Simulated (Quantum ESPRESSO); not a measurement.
# Carriers in NaMgBr3 (invented, perovskite type)

How do electrons and holes move in NaMgBr3 (invented, perovskite type)? Find the band edges, their curvature and the transport coefficients against doping.

Program: Quantum ESPRESSO 7.5. Level of theory: DFT PBE, scalar-relativistic, plane waves, GBRV ultrasoft pseudopotentials. Results are calculated unless marked as measured.

**1. The structure**

Symmetry: Pm-3m, No. 221, cubic system. The conventional cell has a = 5.360 Å, b = 5.360 Å, c = 5.360 Å, α = 90.00°, β = 90.00°, γ = 90.00°. Na has 12 Br at 3.79 Å nearest. Nearest to Mg lie 6 Br at 2.68 Å. Nearest to Br lie 2 Mg at 2.68 Å. Farther neighbours and most contacts between anions are not listed.

**2. A first look on a coarse mesh**

A coarse mesh with broad smearing shows cheaply whether there is a gap and how far the cell is from rest. The later settings follow from it.

The input, probe.in:

```
&control
   calculation = 'scf'
   prefix = 'x'
   outdir = './tmp'
   pseudo_dir = './pseudo'
   tprnfor = .true.
   tstress = .true.
   verbosity = 'high'
/
&system
   ibrav = 0
   nat = 5
   ntyp = 3
   ecutwfc = 45.0
   ecutrho = 270.0
   occupations = 'smearing'
   smearing = 'gaussian'
   degauss = 0.01
/
&electrons
   conv_thr = 1.0d-07
   mixing_beta = 0.7
   electron_maxstep = 100
/
ATOMIC_SPECIES
 Na     22.9898  Na.upf
 Mg     24.3050  Mg.upf
 Br     79.9040  Br.upf
CELL_PARAMETERS angstrom
     5.360000000    0.000000000    0.000000000
     0.000000000    5.360000000    0.000000000
     0.000000000    0.000000000    5.360000000
ATOMIC_POSITIONS crystal
 Na     0.000000000   0.000000000   0.000000000
 Mg     0.500000000   0.500000000   0.500000000
 Br     0.500000000   0.500000000   0.000000000
 Br     0.500000000   0.000000000   0.500000000
 Br     0.000000000   0.500000000   0.500000000
K_POINTS automatic
 4 4 4 0 0 0
```

The run is started by

```bash
OMP_NUM_THREADS=1 mpirun -n 4 pw.x -nk 4 -in probe.in > probe.out
```

The program printed:

```text
Program PWSCF v.7.5

     This program is part of the open-source Quantum ESPRESSO suite
     for quantum simulation of materials; please cite
         "P. Giannozzi et al., J. Phys.:Condens. Matter 21 395502 (2009);
         "P. Giannozzi et al., J. Phys.:Condens. Matter 29 465901 (2017);
         "P. Giannozzi et al., J. Chem. Phys. 152 154105 (2020);
     in publications or presentations arising from this work. More details at

     Message from routine setup:
     using ibrav=0 with symmetry is DISCOURAGED, use correct ibrav instead

     G-vector sticks info
     --------------------
     sticks:   dense  smooth     PW     G-vecs:    dense   smooth      PW
     Sum        2217    1473    429                78013    42379    6667

     Using Slab Decomposition

     bravais-lattice index     =            0
     lattice parameter (alat)  =      10.1289  a.u.
     unit-cell volume          =    1039.1805 (a.u.)^3
     number of atoms/cell      =            5
     number of atomic types    =            3
     number of electrons       =        40.00
     number of Kohn-Sham states=           24
     kinetic-energy cutoff     =      45.0000  Ry
     charge density cutoff     =     270.0000  Ry
     scf convergence threshold =      1.0E-07
     mixing beta               =       0.7000
     number of iterations used =            8  plain     mixing
     Exchange-correlation=  SLA  PW   PBX  PBC
                           (   1   4   3   4   0   0   0)

     celldm(1)=  10.128932  celldm(2)=   0.000000  celldm(3)=   0.000000
     celldm(4)=   0.000000  celldm(5)=   0.000000  celldm(6)=   0.000000

     crystal axes: (cart. coord. in units of alat)
               a(1) = (   1.000000   0.000000   0.000000 )
               a(2) = (   0.000000   1.000000   0.000000 )
               a(3) = (   0.000000   0.000000   1.000000 )

     reciprocal axes: (cart. coord. in units 2 pi/alat)
               b(1) = (  1.000000  0.000000  0.000000 )
               b(2) = (  0.000000  1.000000  0.000000 )
               b(3) = (  0.000000  0.000000  1.000000 )

     PseudoPot. # 1 for Na read from file:
     ./pseudo/Na.upf
     Pseudo is Ultrasoft, Zval =  9.0
     Using radial grid of  819 points,  5 beta functions with:
                l(1) =   0
                l(2) =   0
                l(3) =   1
                l(4) =   1
                l(5) =   2
     Q(r) pseudized with  8 coefficients,  rinner =    1.250   1.250   1.250
                                                       1.250   1.250

     PseudoPot. # 2 for Mg read from file:
     ./pseudo/Mg.upf
     Pseudo is Ultrasoft, Zval = 10.0
     Using radial grid of  821 points,  7 beta functions with:
                l(1) =   0
                l(2) =   0
                l(3) =   0
                l(4) =   1
                l(5) =   1
                l(6) =   2
                l(7) =   2
     Q(r) pseudized with  8 coefficients,  rinner =    1.200   1.200   1.200
                                                       1.200   1.200

     PseudoPot. # 3 for Br read from file:
     ./pseudo/Br.upf
     Pseudo is Ultrasoft + core correction, Zval =  7.0
     Using radial grid of  879 points,  6 beta functions with:
                l(1) =   0
                l(2) =   0
                l(3) =   1
                l(4) =   1
                l(5) =   2
                l(6) =   2
     Q(r) pseudized with  8 coefficients,  rinner =    1.100   1.100   1.100
                                                       1.100   1.100

     atomic species   valence    mass     pseudopotential
     Na                9.00    22.98980     Na( 1.00)
     Mg               10.00    24.30500     Mg( 1.00)
     Br                7.00    79.90400     Br( 1.00)

     48 Sym. Ops., with inversion, found

                                    s                        frac. trans.

      isym =  1     identity

 cryst.   s( 1) = (     1          0          0      )
                  (     0          1          0      )
                  (     0          0          1      )

 cart.    s( 1) = (  1.0000000  0.0000000  0.0000000 )
                  (  0.0000000  1.0000000  0.0000000 )
                  (  0.0000000  0.0000000  1.0000000 )

      isym =  2     180 deg rotation - cart. axis [0,0,1]

 cryst.   s( 2) = (    -1          0          0      )
                  (     0         -1          0      )
                  (     0          0          1      )

 cart.    s( 2) = ( -1.0000000  0.0000000  0.0000000 )
                  (  0.0000000 -1.0000000  0.0000000 )
                  (  0.0000000  0.0000000  1.0000000 )

      isym =  3     180 deg rotation - cart. axis [0,1,0]

 cryst.   s( 3) = (    -1          0          0      )
                  (     0          1          0      )
                  (     0          0         -1      )

 cart.    s( 3) = ( -1.0000000  0.0000000  0.0000000 )
                  (  0.0000000  1.0000000  0.0000000 )
                  (  0.0000000  0.0000000 -1.0000000 )

      isym =  4     180 deg rotation - cart. axis [1,0,0]

 cryst.   s( 4) = (     1          0          0      )
                  (     0         -1          0      )
                  (     0          0         -1      )

 cart.    s( 4) = (  1.0000000  0.0000000  0.0000000 )
                  (  0.0000000 -1.0000000  0.0000000 )
                  (  0.0000000  0.0000000 -1.0000000 )

      isym =  5     180 deg rotation - cart. axis [1,1,0]

 cryst.   s( 5) = (     0          1          0      )
[...]
cart.    s( 5) = (  0.0000000  1.0000000  0.0000000 )
[...]
isym =  6     180 deg rotation - cart. axis [1,-1,0]

 cryst.   s( 6) = (     0         -1          0      )
[...]
cart.    s( 6) = (  0.0000000 -1.0000000  0.0000000 )
[...]
isym =  7      90 deg rotation - cart. axis [0,0,-1]

 cryst.   s( 7) = (     0         -1          0      )
[...]
cart.    s( 7) = (  0.0000000  1.0000000  0.0000000 )
[...]
isym =  8      90 deg rotation - cart. axis [0,0,1]

 cryst.   s( 8) = (     0          1          0      )
[...]
cart.    s( 8) = (  0.0000000 -1.0000000  0.0000000 )
[...]
isym =  9     180 deg rotation - cart. axis [1,0,1]

 cryst.   s( 9) = (     0          0          1      )
[...]
cart.    s( 9) = (  0.0000000  0.0000000  1.0000000 )
[...]
isym = 10     180 deg rotation - cart. axis [-1,0,1]

 cryst.   s(10) = (     0          0         -1      )
[...]
-73.4586 -49.9994 -40.2205 -40.2205 -40.2205 -21.8984 -21.8983 -21.8983
   -11.9777 -11.4502 -11.3584  -1.2533  -1.2254  -1.2254   0.4940   0.7068
     0.7068   0.7849   1.0622   1.0622   5.2412   5.5058   8.3335   8.9348

     occupation numbers
     1.0000   1.0000   1.0000   1.0000   1.0000   1.0000   1.0000   1.0000
     1.0000   1.0000   1.0000   1.0000   1.0000   1.0000   1.0000   1.0000
     1.0000   1.0000   1.0000   1.0000   0.0000   0.0000   0.0000   0.0000

          k = 0.0000 0.0000-0.5000 (  5294 PWs)   bands (ev):

   -73.4586 -49.9994 -40.2205 -40.2205 -40.2205 -21.8985 -21.8983 -21.8983
   -11.8428 -11.5896 -11.3557  -1.0721  -1.0721  -1.0678  -0.0991   0.4459
     0.4459   0.6881   1.0495   1.0495   6.4893   6.6259   7.2106   9.5551

     occupation numbers
     1.0000   1.0000   1.0000   1.0000   1.0000   1.0000   1.0000   1.0000
[...]
k = 0.0000 0.2500 0.2500 (  5287 PWs)   bands (ev):

[...]
occupation numbers
[...]
k = 0.0000 0.2500-0.5000 (  5320 PWs)   bands (ev):

[...]
occupation numbers
[...]
k = 0.0000-0.5000-0.5000 (  5280 PWs)   bands (ev):

[...]
occupation numbers
[...]
k = 0.2500 0.2500 0.2500 (  5286 PWs)   bands (ev):

[...]
occupation numbers
[...]
k = 0.2500 0.2500-0.5000 (  5302 PWs)   bands (ev):

[...]
occupation numbers
[...]
k = 0.2500-0.5000-0.5000 (  5292 PWs)   bands (ev):

[...]
occupation numbers
[...]
1.0000   1.0000   1.0000   1.0000   1.0000   1.0000   1.0000   1.0000
     1.0000   1.0000   1.0000   1.0000   0.0000   0.0000   0.0000   0.0000

          k =-0.5000-0.5000-0.5000 (  5400 PWs)   bands (ev):

   -73.4586 -49.9994 -40.2206 -40.2206 -40.2206 -21.8985 -21.8985 -21.8985
   -11.5722 -11.5722 -11.5722  -3.0032  -0.6335  -0.6335  -0.6335   0.5609
     0.5609   1.6451   1.6451   1.6451   5.5530   7.4494   7.4494   7.4494

     occupation numbers
     1.0000   1.0000   1.0000   1.0000   1.0000   1.0000   1.0000   1.0000
     1.0000   1.0000   1.0000   1.0000   1.0000   1.0000   1.0000   1.0000
     1.0000   1.0000   1.0000   1.0000   0.0000   0.0000   0.0000   0.0000

     the Fermi energy is     2.8780 ev

!    total energy              =    -361.71427019 Ry
     estimated scf accuracy    <          3.0E-09 Ry
     smearing contrib. (-TS)   =      -0.00000000 Ry
     internal energy E=F+TS    =    -361.71427019 Ry

     The total energy is F=E-TS. E is the sum of the following terms:
     one-electron contribution =    -219.85647388 Ry
     hartree contribution      =     116.67874940 Ry
     xc contribution           =    -109.78166405 Ry
     ewald contribution        =    -148.75488166 Ry

     convergence has been achieved in   7 iterations

     Forces acting on atoms (cartesian axes, Ry/au):

     atom    1 type  1   force =     0.00000000    0.00000000    0.00000000
     atom    2 type  2   force =     0.00000000    0.00000000    0.00000000
     atom    3 type  3   force =     0.00000000    0.00000000    0.00000000
     atom    4 type  3   force =     0.00000000    0.00000000    0.00000000
     atom    5 type  3   force =     0.00000000    0.00000000    0.00000000
     The non-local contrib.  to forces
     atom    1 type  1   force =     0.00000000    0.00000000    0.00000000
     atom    2 type  2   force =     0.00000000    0.00000000    0.00000000
     atom    3 type  3   force =     0.00000000    0.00000000    0.00000000
     atom    4 type  3   force =     0.00000000    0.00000000    0.00000000
     atom    5 type  3   force =     0.00000000    0.00000000    0.00000000
     The ionic contribution  to forces
     atom    1 type  1   force =    -0.00000000   -0.00000000   -0.00000000
     atom    2 type  2   force =     0.00000000    0.00000000    0.00000000
     atom    3 type  3   force =     0.00000000    0.00000000   -0.00000000
     atom    4 type  3   force =     0.00000000   -0.00000000    0.00000000
     atom    5 type  3   force =    -0.00000000    0.00000000    0.00000000
     The local contribution  to forces
     atom    1 type  1   force =     0.00000000    0.00000000    0.00000000
[...]
The core correction contribution to forces
[...]
The Hubbard contrib.    to forces
[...]
atom    3 type  3   force =     0.00000000    0.00000000    0.00000000
     atom    4 type  3   force =     0.00000000    0.00000000    0.00000000
     atom    5 type  3   force =     0.00000000    0.00000000    0.00000000
     The SCF correction term to forces
     atom    1 type  1   force =    -0.00000000   -0.00000000    0.00000000
     atom    2 type  2   force =     0.00000000   -0.00000000    0.00000000
     atom    3 type  3   force =    -0.00000000    0.00000000    0.00000000
     atom    4 type  3   force =    -0.00000000   -0.00000000    0.00000000
     atom    5 type  3   force =     0.00000000   -0.00000000    0.00000000

     Total force =     0.000000     Total SCF correction =     0.000000

     Computing stress (Cartesian axis) and pressure

          total   stress  (Ry/bohr**3)                   (kbar)     P=       -6.79
  -0.00004615   0.00000000   0.00000000           -6.79        0.00        0.00
   0.00000000  -0.00004615   0.00000000            0.00       -6.79        0.00
   0.00000000   0.00000000  -0.00004615            0.00        0.00       -6.79

     kinetic stress (kbar)   5598.57      0.00      0.00
                                0.00   5598.57      0.00
                                0.00      0.00   5598.57

     local   stress (kbar)   4950.28      0.00     -0.00
                                0.00   4950.28     -0.00
                               -0.00     -0.00   4950.28

     nonloc. stress (kbar)  -6539.19      0.00      0.00
                                0.00  -6539.19      0.00
                                0.00      0.00  -6539.19

     hartree stress (kbar)   5505.63     -0.00     -0.00
                               -0.00   5505.63      0.00
                               -0.00      0.00   5505.63

     exc-cor stress (kbar)   6224.46     -0.00     -0.00
                               -0.00   6224.46      0.00
                               -0.00      0.00   6224.46

     corecor stress (kbar)  -8727.35      0.00     -0.00
                                0.00  -8727.35      0.00
                               -0.00      0.00  -8727.35

     ewald   stress (kbar)  -7019.18     -0.00      0.00
                               -0.00  -7019.18      0.00
                                0.00      0.00  -7019.18

     hubbard stress (kbar)      0.00      0.00      0.00
                                0.00      0.00      0.00
                                0.00      0.00      0.00

     DFT-D   stress (kbar)      0.00      0.00      0.00
[...]
XDM     stress (kbar)      0.00      0.00      0.00
[...]
dft-nl  stress (kbar)      0.00      0.00      0.00
                                0.00      0.00      0.00
                                0.00      0.00      0.00

     TS-vdW  stress (kbar)      0.00      0.00      0.00
                                0.00      0.00      0.00
                                0.00      0.00      0.00

     MDB     stress (kbar)      0.00      0.00      0.00
                                0.00      0.00      0.00
                                0.00      0.00      0.00

     3D-RISM stress (kbar)      0.00      0.00      0.00
                                0.00      0.00      0.00
                                0.00      0.00      0.00

     Writing all to output data dir ./tmp/x.save/ :
     XML data file, charge density, pseudopotentials, collected wavefunctions

   JOB DONE.
```

Wall time 10 s (4 MPI ranks of Intel Xeon Platinum 8488C (Sapphire Rapids), shared host); peak memory 0.19 GiB.

A gap read on the k-mesh alone can miss the band edges.

Numbers from this step:

- free energy: -4921.3734 eV
- energy per atom: -984.2747 eV
- volume per atom: 30.80 Å³
- pressure: -0.6790 GPa
- gap on the ground-state mesh: 2.637 eV

The cell starts near rest (-0.7 GPa), and the mesh shows a gap of 2.64 eV.

(Part 1 of 6 ends here.)

[Launcher and loader lines and one remark on files are left out of these logs.]

[Logs are printed without paths, hosts, clocks, repeated set-up lines and the standing remarks that a program may print on its own settings, such as how far it seeks lower states.]

[Hosts, paths, dates, database ids (printed as entryN), source tags and the programs' standing remarks are cut or masked in the printed files.]
